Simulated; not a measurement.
# Simulated STM of Ag(311)

Aim: Tersoff-Hamann images and vacuum spectra of Ag(311).

Method: plane-wave DFT, PBE, built-in PAW, in the first sound run; inputs show where later runs differ.

**1. The starting structure**

The cell holds 8 atoms: 8 Ag. Its edges and angles: a = 2.892 Å, b = 5.009 Å, c = 25.632 Å, α = 90.0°, β = 90.0°, γ = 106.8°. Vacuum lies along c.

**2. Relaxing the slab**

The structure is relaxed first, because levels and dipoles at a surface follow the positions of the outer atoms.

input.yaml reads:

```yaml
crystal:
  lattice:
    - [2.89206674, 0.0, 0.0]
    - [-1.44603337, 4.79595011, 0.0]
    - [0.0, 0.0, 25.6322697953]
  atoms:
    - { symbol: Ag, position: [0.81818182, 0.63636364, 0.3316132386] }
    - { symbol: Ag, position: [0.09090909, 0.18181818, 0.3797237419] }
    - { symbol: Ag, position: [0.36363636, 0.72727273, 0.4278342451] }
    - { symbol: Ag, position: [0.63636364, 0.27272727, 0.4759447484] }
    - { symbol: Ag, position: [0.90909091, 0.81818182, 0.5240552516] }
    - { symbol: Ag, position: [0.18181818, 0.36363636, 0.5721657549] }
    - { symbol: Ag, position: [0.45454545, 0.90909091, 0.6202762581] }
    - { symbol: Ag, position: [0.72727273, 0.45454545, 0.6683867614] }
kpoints:
  mp_grid: { grid: [10, 6, 1] }
hamiltonian:
  xc: pbe
scf:
  occupations: { method: fermi_dirac, width: 0.1 }
  convergence: { dr2_threshold: 1.0e-08 }
efield:
  axis: 3
  dipole_correction: true
  ramp_position: 0.97
  ramp_width: 0.06
relax:
  f_tol: 0.015
  max_steps: 90
  constraints: [{ sites: [0, 1] }]
output:
  write_potential: true
  write_density: true
  volumetric_format: npy
```

Command:

```bash
dft run input.yaml --threads 4 --pin off --max-ram 12288MiB --backend cpu --events-out ev --progress --plain --runs-dir out
```

Numbers of over 12 decimals in the logs are rounded to 6 here.

The log of the run:

```text
Warning: crystal.symmetry: narrowed to the stabiliser of the k-point mesh — unitary ops 2 → 1; excluded 1 operation that carries a point of the 10×6×1 mesh (shift [0, 0, 0]) off the mesh (the run samples exactly the mesh kpoints.mp_grid names, as under crystal.symmetry.detect: false, and its converged state has the mesh's symmetry, not the crystal's; ε∞, the Born charges and the force constants of a linear response (`dielectric:` by the response, `phonons.method: dfpt`) are averaged over those of the crystal's operations that the state keeps within a tolerance, where `mesh_tensors`, `unaveraged_element` or `gamma_mean_max_change_ev_ang2` stands beside them; [rest of the remark cut]
Engine: dft, x86_64-unknown-linux-gnu
Pseudopotentials: kind: paw
Pseudopotential: Ag, paw, valence charge 19, recommended cutoff 420 eV (normal), Ag.paw
Functional definition: PBE
  parameter kappa = 0.804
  parameter beta = 0.066725
  exchange = pbe_x(kappa = kappa, mu = beta*pi^2/3)
  correlation = pbe_c(beta = beta)
Crystal: 8 atoms, lattice volume = 355.525 Å³
Basis set: ecut = 420 eV, 6941 PW (Γ), exchange–correlation on 40×72×360 points (8 copies of the dense FFT grid, shifted against one another)
Bands: 92, of which v1, the nominal top of the filled ones, is band 76 counted from 1 (75 counted from 0)
Symmetry: 1 space group operations
k-points: 32 of 60 (time reversal used)
Non-local potential: Ag, projectors of the file, l = 0: 3, l = 1: 2, l = 2: 2, l = 3: 1
PAW form: soft (Blöchl's): semilocal exchange-correlation on the pseudo side does not see the compensation charge
PAW one-centre angular grid: Ag, 590 points (default); XC on 64 Gauss nodes
Initial density: superposition of atomic densities (neutral atoms: chi_scale 0, normalization atom), corrected by the library's trained network
Initial wavefunctions: pseudopotential atomic-orbital guess
Functional: x = pbe(κ = 0.804, μ = 0.219515), c = pbe(β = 0.066725)
SCF iter   1: F=—  HF=-60722.853744 eV  |F-HF|=—  |Δ(HF+E_count)|=         —  Δρ=8.86e-4  dr2=2.34e-3  ethr=1.77e-3  p=0.000 e·Å  D=1.95e-13 V/Å  ΔV_dip=-0.00 eV  dr2_dipole=1.36e-8  V_vac-E_F(+/−)=4.09/4.09 eV  ⟨swp⟩=6.8  Hψ=11854  notcnv=0  defer=108
efield: sawtooth ramp at fractional position 0.9700 (set: `efield.ramp_position`, or a place that a band, a saddle search or an elastic batch's reference lends), width 0.0600; the density the first Hamiltonian is built on has a dipole p = 0.000 e·Å; the dipole correction subtracts the counter field D = 1.95e-13 V/Å, which shifts the + side's vacuum level by -0.00 eV against the − side's; the planar-averaged density in the ramp window peaks in size at 3.9e-6 e/Å³
preconditioner: auto → LDOS  [metal: Δε(μ)=0.020 eV  Ē_g=9.131 eV  σ=0.100 eV  W_gap=0.05  n_scr=72 (ndim 8)  ℏωp=18.5 eV  f_vac=0.568  D(μ)=2.58/eV (n_scr^D=8)  β→1.0]
SCF iter   2: F=—  HF=-60722.863452 eV  |F-HF|=—  |Δ(HF+E_count)|=   9.71e-3  Δρ=8.09e-4  dr2=2.24e-3  ethr=1.54e-6  p=0.000 e·Å  D=1.40e-6 V/Å  ΔV_dip=-0.00 eV  dr2_dipole=2.23e-8  V_vac-E_F(+/−)=4.13/4.13 eV  ⟨swp⟩=3.0  Hψ=7455  notcnv=0  defer=162
SCF iter   3: F=—  HF=-60722.862968 eV  |F-HF|=—  |Δ(HF+E_count)|=   4.84e-4  Δρ=3.49e-4  dr2=3.18e-4  ethr=1.48e-6  p=-0.000 e·Å  D=-4.66e-6 V/Å  ΔV_dip=0.00 eV  dr2_dipole=7.51e-10  V_vac-E_F(+/−)=4.13/4.13 eV  ⟨swp⟩=2.1  Hψ=5289  notcnv=0  defer=162
SCF iter   4: F=—  HF=-60722.862874 eV  |F-HF|=—  |Δ(HF+E_count)|=   9.34e-5  Δρ=4.11e-5  dr2=8.98e-6  ethr=2.09e-7  p=0.000 e·Å  D=6.17e-8 V/Å  ΔV_dip=-0.00 eV  dr2_dipole=8.27e-10  V_vac-E_F(+/−)=4.13/4.13 eV  ⟨swp⟩=2.0  Hψ=4613  notcnv=0  defer=162
SCF iter   5: F=—  HF=-60722.862775 eV  |F-HF|=—  |Δ(HF+E_count)|=   9.93e-5  Δρ=2.07e-5  dr2=1.73e-6  ethr=5.91e-9  p=-0.000 e·Å  D=-5.73e-7 V/Å  ΔV_dip=0.00 eV  dr2_dipole=1.29e-10  V_vac-E_F(+/−)=4.14/4.14 eV  ⟨swp⟩=3.0  Hψ=5879  notcnv=0  defer=162
SCF iter   6: F=—  HF=-60722.862775 eV  |F-HF|=—  |Δ(HF+E_count)|=   1.50e-7  Δρ=6.18e-6  dr2=1.64e-7  ethr=1.14e-9  p=-0.000 e·Å  D=-2.65e-7 V/Å  ΔV_dip=0.00 eV  dr2_dipole=2.75e-11  V_vac-E_F(+/−)=4.14/4.14 eV  ⟨swp⟩=2.1  Hψ=4142  notcnv=0  defer=162
SCF iter   7: F=—  HF=-60722.862775 eV  |F-HF|=—  |Δ(HF+E_count)|=   8.56e-8  Δρ=2.81e-6  dr2=2.85e-8  ethr=1.08e-10  p=-0.000 e·Å  D=-1.25e-7 V/Å  ΔV_dip=0.00 eV  dr2_dipole=7.63e-12  V_vac-E_F(+/−)=4.14/4.14 eV  ⟨swp⟩=2.0  Hψ=4181  notcnv=0  defer=162
SCF iter   8: F=-60722.862775 eV  HF=-60722.862775 eV  |F-HF|=2.74e-9  |Δ(HF+E_count)|=   6.08e-9  Δρ=7.45e-7  dr2=1.92e-9  ethr=6.58e-12  p=-0.000 e·Å  D=-2.79e-9 V/Å  ΔV_dip=0.00 eV  dr2_dipole=4.58e-13  V_vac-E_F(+/−)=4.14/4.14 eV  ⟨swp⟩=8.8  Hψ=17377  notcnv=0
SCF 1 converged in 8 iterations: F = -60722.862775 eV  dr2 = 1.92e-9
  greatest PAW one-centre occupation: 1.000 electrons in one spin orbital (limit 2), on the Ag atom at site 4 (counted from 0), in its partial waves of l = 0
relax step   1: F+E_penalty+E_count = -60722.86277524 eV  Δ(F+E_penalty+E_count) = +0.000e0 eV  max|allowed force component| = 3.159e-1 eV/Å  Δτ_max = 0.0000 Å  (8 SCF iters, accepted)
Initial density: handed on by an earlier stage of this run
Initial wavefunctions: those handed on with the density
iter 1 solved again at ethr=4.09e-5 eV; its pass at ethr=3.10e-3 eV (dr2=6.22e-2 eV) is discarded
SCF iter   1: F=—  HF=-60722.918933 eV  |F-HF|=—  |Δ(HF+E_count)|=         —  Δρ=4.10e-3  dr2=5.84e-2  ethr=4.09e-5  p=-0.000 e·Å  D=-6.23e-8 V/Å  ΔV_dip=0.00 eV  dr2_dipole=3.99e-6  V_vac-E_F(+/−)=4.15/4.15 eV  ⟨swp⟩=2.0  Hψ=11641  notcnv=0  defer=190
efield: sawtooth ramp at fractional position 0.9700 (set: `efield.ramp_position`, or a place that a band, a saddle search or an elastic batch's reference lends), width 0.0600; the density the first Hamiltonian is built on has a dipole p = -0.000 e·Å; the dipole correction subtracts the counter field D = -6.23e-8 V/Å, which shifts the + side's vacuum level by +0.00 eV against the − side's; the planar-averaged density in the ramp window peaks in size at 4.3e-7 e/Å³
preconditioner: auto → LDOS  [metal: Δε(μ)=0.051 eV  Ē_g=9.081 eV  σ=0.100 eV  W_gap=0.13  n_scr=72 (ndim 8)  ℏωp=18.5 eV  f_vac=0.564  D(μ)=2.59/eV (n_scr^D=8)  β→1.0]
SCF iter   2: F=—  HF=-60722.912974 eV  |F-HF|=—  |Δ(HF+E_count)|=   5.96e-3  Δρ=3.21e-3  dr2=7.19e-2  ethr=3.84e-5  p=0.002 e·Å  D=1.17e-3 V/Å  ΔV_dip=-0.03 eV  dr2_dipole=1.40e-2  V_vac-E_F(+/−)=4.09/4.12 eV  ⟨swp⟩=2.0  Hψ=5246  notcnv=0  defer=190
[...]
SCF iter   3: F=—  HF=-60722.902254 eV  |F-HF|=—  |Δ(HF+E_count)|=   1.60e-3  Δρ=1.31e-4  dr2=2.36e-4  ethr=4.28e-6  p=-0.001 e·Å  D=-6.09e-4 V/Å  ΔV_dip=0.02 eV  dr2_dipole=9.91e-5  V_vac-E_F(+/−)=4.14/4.13 eV  ⟨swp⟩=2.0  Hψ=4162  notcnv=0  defer=193
SCF iter   4: F=—  HF=-60722.902259 eV  |F-HF|=—  |Δ(HF+E_count)|=   5.24e-6  Δρ=1.58e-4  dr2=8.21e-5  ethr=1.56e-7  p=-0.001 e·Å  D=-6.40e-4 V/Å  ΔV_dip=0.02 eV  dr2_dipole=5.89e-6  V_vac-E_F(+/−)=4.14/4.12 eV  ⟨swp⟩=2.0  Hψ=4997  notcnv=0  defer=193
SCF iter   5: F=—  HF=-60722.902267 eV  |F-HF|=—  |Δ(HF+E_count)|=   8.38e-6  Δρ=3.97e-5  dr2=5.59e-6  ethr=5.40e-8  p=-0.001 e·Å  D=-7.35e-4 V/Å  ΔV_dip=0.02 eV  dr2_dipole=2.93e-7  V_vac-E_F(+/−)=4.14/4.12 eV  ⟨swp⟩=2.0  Hψ=4996  notcnv=0  defer=193
SCF iter   6: F=—  HF=-60722.902171 eV  |F-HF|=—  |Δ(HF+E_count)|=   9.66e-5  Δρ=3.77e-6  dr2=7.69e-8  ethr=3.68e-9  p=-0.001 e·Å  D=-7.18e-4 V/Å  ΔV_dip=0.02 eV  dr2_dipole=5.05e-9  V_vac-E_F(+/−)=4.14/4.12 eV  ⟨swp⟩=2.1  Hψ=5043  notcnv=0  defer=193
SCF iter   7: F=—  HF=-60722.902171 eV  |F-HF|=—  |Δ(HF+E_count)|=   6.10e-8  Δρ=2.20e-6  dr2=2.36e-8  ethr=6.58e-12  p=-0.001 e·Å  D=-7.08e-4 V/Å  ΔV_dip=0.02 eV  dr2_dipole=1.25e-9  V_vac-E_F(+/−)=4.14/4.12 eV  ⟨swp⟩=9.0  Hψ=18466  notcnv=0
SCF iter   8: F=-60722.902171 eV  HF=-60722.902171 eV  |F-HF|=2.20e-9  |Δ(HF+E_count)|=   2.35e-8  Δρ=3.91e-7  dr2=5.30e-10  ethr=6.58e-12  p=-0.001 e·Å  D=-7.01e-4 V/Å  ΔV_dip=0.02 eV  dr2_dipole=5.46e-11  V_vac-E_F(+/−)=4.14/4.12 eV  ⟨swp⟩=8.0  Hψ=17059  notcnv=0
SCF 3 converged in 8 iterations: F = -60722.902171 eV  dr2 = 5.30e-10
relax step   3: F+E_penalty+E_count = -60722.90217076 eV  Δ(F+E_penalty+E_count) = -3.199e-3 eV  max|allowed force component| = 2.602e-2 eV/Å  Δτ_max = 0.0497 Å  (8 SCF iters, accepted)
[...]
relax step   4: F+E_penalty+E_count = -60722.90275298 eV  Δ(F+E_penalty+E_count) = -5.822e-4 eV  max|allowed force component| = 2.837e-3 eV/Å  Δτ_max = 0.0339 Å  (7 SCF iters, accepted)
SCF iter   1: F=—  HF=-60722.903153 eV  |F-HF|=—  |Δ(HF+E_count)|=         —  Δρ=4.47e-4  dr2=7.23e-4  ethr=4.97e-6  p=-0.001 e·Å  D=-6.39e-4 V/Å  ΔV_dip=0.02 eV  dr2_dipole=5.05e-6  V_vac-E_F(+/−)=4.14/4.12 eV  ⟨swp⟩=3.5  Hψ=5982  notcnv=0  defer=193
efield: sawtooth ramp at fractional position 0.9700 (set: `efield.ramp_position`, or a place that a band, a saddle search or an elastic batch's reference lends), width 0.0600; the density the first Hamiltonian is built on has a dipole p = -0.001 e·Å; the dipole correction subtracts the counter field D = -6.39e-4 V/Å, which shifts the + side's vacuum level by +0.02 eV against the − side's; the planar-averaged density in the ramp window peaks in size at 4.8e-7 e/Å³
preconditioner: auto → LDOS  [metal: Δε(μ)=0.035 eV  Ē_g=9.068 eV  σ=0.100 eV  W_gap=0.09  n_scr=72 (ndim 8)  ℏωp=18.5 eV  f_vac=0.563  D(μ)=2.59/eV (n_scr^D=8)  β→1.0]
SCF iter   2: F=—  HF=-60722.903019 eV  |F-HF|=—  |Δ(HF+E_count)|=   1.34e-4  Δρ=3.38e-4  dr2=4.08e-4  ethr=4.76e-7  p=-0.001 e·Å  D=-5.30e-4 V/Å  ΔV_dip=0.01 eV  dr2_dipole=3.59e-5  V_vac-E_F(+/−)=4.14/4.13 eV  ⟨swp⟩=2.0  Hψ=5553  notcnv=0  defer=193
SCF iter   3: F=—  HF=-60722.902879 eV  |F-HF|=—  |Δ(HF+E_count)|=   1.40e-4  Δρ=3.21e-5  dr2=8.18e-6  ethr=2.69e-7  p=-0.001 e·Å  D=-6.27e-4 V/Å  ΔV_dip=0.02 eV  dr2_dipole=2.64e-6  V_vac-E_F(+/−)=4.14/4.12 eV  ⟨swp⟩=2.0  Hψ=4530  notcnv=0  defer=193
SCF iter   4: F=—  HF=-60722.902813 eV  |F-HF|=—  |Δ(HF+E_count)|=   6.55e-5  Δρ=2.77e-5  dr2=2.43e-6  ethr=5.38e-9  p=-0.001 e·Å  D=-6.25e-4 V/Å  ΔV_dip=0.02 eV  dr2_dipole=1.27e-7  V_vac-E_F(+/−)=4.14/4.12 eV  ⟨swp⟩=3.0  Hψ=5784  notcnv=0  defer=193
SCF iter   5: F=—  HF=-60722.902813 eV  |F-HF|=—  |Δ(HF+E_count)|=   4.86e-7  Δρ=7.60e-6  dr2=2.14e-7  ethr=1.60e-9  p=-0.001 e·Å  D=-6.41e-4 V/Å  ΔV_dip=0.02 eV  dr2_dipole=1.66e-8  V_vac-E_F(+/−)=4.14/4.12 eV  ⟨swp⟩=2.0  Hψ=4995  notcnv=0  defer=193
SCF iter   6: F=-60722.902813 eV  HF=-60722.902813 eV  |F-HF|=9.55e-9  |Δ(HF+E_count)|=   2.15e-8  Δρ=1.22e-6  dr2=6.08e-9  ethr=6.58e-12  p=-0.001 e·Å  D=-6.39e-4 V/Å  ΔV_dip=0.02 eV  dr2_dipole=2.32e-10  V_vac-E_F(+/−)=4.14/4.12 eV  ⟨swp⟩=7.3  Hψ=19433  notcnv=0
SCF 5 converged in 6 iterations: F = -60722.902813 eV  dr2 = 6.08e-9
relax step   5: F+E_penalty+E_count = -60722.90281296 eV  Δ(F+E_penalty+E_count) = -5.998e-5 eV  max|allowed force component| = 1.569e-3 eV/Å  Δτ_max = 0.0153 Å  (6 SCF iters, accepted)
NSCF: frozen V_eff on 32 k-points
the band table was solved once a step of the walk had ended and its energy, with any forces and stress, was formed, with the checks that follow a solve (15917 applications of the Hamiltonian). They found nothing against the state; the energy, forces and stress were not computed again (output.eigenvalues in the input reference)
SCF converged after 6 iterations
Free energy (F): -60722.902813 eV
Harris-Foulkes:  -60722.902813 eV  (|F-HF|=9.55e-9)
Internal energy: -60722.818730 eV  (E = F + TS)
E sigma→0 (E₀):  -60722.860771 eV
Entropy (-TS):   -0.084083 eV (-10.510 meV/atom)
Fermi energy:    4.135623 eV
Dipole field:    D = -0.000654 V/Å  (p = -0.001285 e·Å, saw-weighted, corrected)
Work function:   Φ+ = 4.1406 eV   Φ− = 4.1239 eV
Levels:          The Fermi level and band energies are counted from a zero that moves with the ramp; work functions are not
--- Per-component energies (eV) ---
  E_band       = -3859.944377
  E_kinetic    = 4217.182293
  E_local      = -255756.235707  (includes V_loc(G=0)·N_el)
  E_nonlocal   = 642.225924
  E_hartree    = 126104.014255
  E_xc         = -1475.484589
  E_vxc        = -1874.198511  (∫ρ·V_xc dr)
  E_paw        = -31218.796799  (= ΣΔE_a)
  E_vpaw       = -3296.952574  (= ΣTr[D̂ρ^β])
  E_aug_tail   = 0.002587  (compensation charges beyond the density's cutoff)
  E_efield     = 0.000000  (sawtooth field / dipole correction)
  E_vefield    = 0.008712  (∫n·V_field dr)
  E_ewald      = 96764.273306
  E_smearing   = -0.084083  (= −TS)
  E_closure    = 0.000000  (closes the sum)
  Σ components = -60722.902813   (vs F -60722.902813, Δ=0.00e0)
--- Forces (eV/Å), atoms counted from 1 ---
  atom   1  Ag     0.00047914     0.01439557     0.13276912
  atom   2  Ag    -0.00054403    -0.01376149    -0.13083115
  atom   3  Ag     0.00006165    -0.00029117    -0.00083053
  atom   4  Ag     0.00000992    -0.00037560    -0.00156930
  atom   5  Ag    -0.00000265     0.00007085    -0.00084270
  atom   6  Ag     0.00000037     0.00033577     0.00100182
  atom   7  Ag    -0.00004989    -0.00053716     0.00030621
  atom   8  Ag     0.00004129     0.00022383     0.00000240
  max |Σ_I F_I| component: 6.06e-5 eV/Å
--- Band table (eV; the first three rows and the last of 32) ---
  k-point 0: bands = [... 72 lower, 1.1272, 1.1388, 1.1834, 2.6632, 4.3744, 4.5680, 5.8261, 6.3918, ... 12 higher]
  k-point 1: bands = [... 72 lower, 1.1209, 1.1938, 1.2061, 2.7329, 3.2230, 4.4307, 4.6568, 6.0059, ... 12 higher]
  k-point 2: bands = [... 72 lower, 1.2080, 1.2740, 1.2826, 1.6606, 2.6771, 3.1964, 4.1918, 4.9214, ... 12 higher]
  k-point 31: bands = [... 72 lower, 3.8911, 4.0710, 4.3868, 4.9426, 5.8648, 6.3451, 7.0101, 7.2241, ... 12 higher]
--- Relaxed structure (5 steps of the walk, 5 accepted, 0 SCFs on fresh bases) ---
  F+E_penalty+E_count = -60722.90281296 eV   max|allowed force component| = 1.569e-3 eV/Å
  atoms:
    - { symbol: Ag, position: [0.81818182, 0.63636364, 0.3316132386] }
    - { symbol: Ag, position: [0.090909, 0.181818, 0.379724] }
    - { symbol: Ag, position: [0.362526, 0.725171, 0.428529] }
    - { symbol: Ag, position: [0.632852, 0.263890, 0.479554] }
    - { symbol: Ag, position: [0.902401, 0.801286, 0.527652] }
    - { symbol: Ag, position: [0.172475, 0.339653, 0.577932] }
    - { symbol: Ag, position: [0.445409, 0.885183, 0.628743] }
    - { symbol: Ag, position: [0.716582, 0.428107, 0.673605] }
```

Wall time 73 s (4 threads of Intel Xeon Platinum 8488C (Sapphire Rapids), shared host); peak memory 1.4 GiB.

Step by step:

| step | energy less that of the first step (eV) | largest force component (eV/Å) |
| --- | --- | --- |
| 1 | 0.0000 | 0.3159 |
| 2 | -0.0362 | 0.0865 |
| 3 | -0.0394 | 0.0260 |
| 4 | -0.0400 | 0.0028 |
| 5 | -0.0400 | 0.0016 |

The atoms that moved most (Å):

| atom | dx | dy | dz | length |
| --- | --- | --- | --- | --- |
| Ag7 | 0.008 | -0.115 | 0.217 | 0.246 |
| Ag6 | 0.008 | -0.115 | 0.148 | 0.187 |
| Ag8 | 0.007 | -0.127 | 0.134 | 0.184 |
| Ag5 | 0.005 | -0.081 | 0.092 | 0.123 |
| Ag4 | 0.003 | -0.042 | 0.093 | 0.102 |
| Ag3 | 0.000 | -0.010 | 0.018 | 0.020 |

Numbers from this step:

- energy at zero smearing: -60722.8608 eV
- work function, upper face: 4.141 eV
- dipole along the normal: -0.001285 e·Å

The relaxation took 5 steps and lowered the energy by 0.040 eV; the largest force on the free atoms ends at 0.0016 eV/Å.

The work function of the upper face is 4.14 eV.

(Continued in part 2 of 4.)

[Logs are printed without paths, hosts, clocks, repeated set-up lines and the standing remarks that a program may print on its own settings, such as how far it seeks lower states.]

[Hosts, paths, dates, database ids (printed as entryN), source tags and the programs' standing remarks are cut or masked in the printed files.]
